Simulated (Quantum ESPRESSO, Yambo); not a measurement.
Two runs on Te2Mo (2H monolayer).

The cell holds 3 atoms: 1 Mo and 2 Te. Its edges and angles: a = 3.560 Å, b = 3.560 Å, c = 17.000 Å, α = 90.0°, β = 90.0°, γ = 120.0°. Vacuum lies along c.

```
Mo Te
1.0
     3.56042    0.00000    0.00000
    -1.78021    3.08342    0.00000
     0.00000    0.00000   17.00000
Mo Te
1 2
Direct
  0.33333 0.66667 0.50000
  0.66667 0.33333 0.60649
  0.66667 0.33333 0.39351
```

The structure was relaxed with PBE. The runs that relaxed it are not among those shown. Spin-orbit coupling is left out unless a run names it.

The first (Yambo, G0W0 on PBE, norm-conserving files, 6×6×1 mesh, 146 bands, screening to 108.8 eV, Godby-Needs plasmon pole) moved the gap on the mesh from 1.07 eV to 1.73 eV.

Question: What gap does the second give (Yambo, one-shot Hartree-Fock on PBE, norm-conserving files, 6×6×1 mesh, 146 bands, static)?

5.32 eV, that is +3.59 eV from the first. Without screening, exchange opens the gap far too much.

The many-body steps are scalar-relativistic: spin-orbit coupling is not in them.

Measured cost of this study's runs, whether or not they are used above (Te2Mo, 3 atoms, cutoff 88 Ry), all on 4 MPI ranks of Arm Neoverse V1, shared host:

| program | run | level | k-mesh | bands | wall time |
| --- | --- | --- | --- | --- | --- |
| Quantum ESPRESSO's pw.x | SCF | PBE | 12×12×1 | – | 98 s |
| Quantum ESPRESSO's pw.x | states at fixed density | PBE | 6×6×1 | 279 | 3.1 min |

Each time is that of one step. Some steps read the files of earlier runs, which need not all be listed here.

[Paths, hosts, dates, memory and timing lines, banners, echoed tables and standing remarks are left out of the program output.]

[Logs are printed without paths, hosts, clocks, repeated set-up lines and the standing remarks that a program may print on its own settings, such as how far it seeks lower states.]

[Runs of the session that timed out or met a known fault of the program may be left out.]

[Hosts, paths, dates, database ids (printed as entryN), source tags and the programs' standing remarks are cut or masked in the printed files.]

[This study's Quantum ESPRESSO runs used version 7.5.]
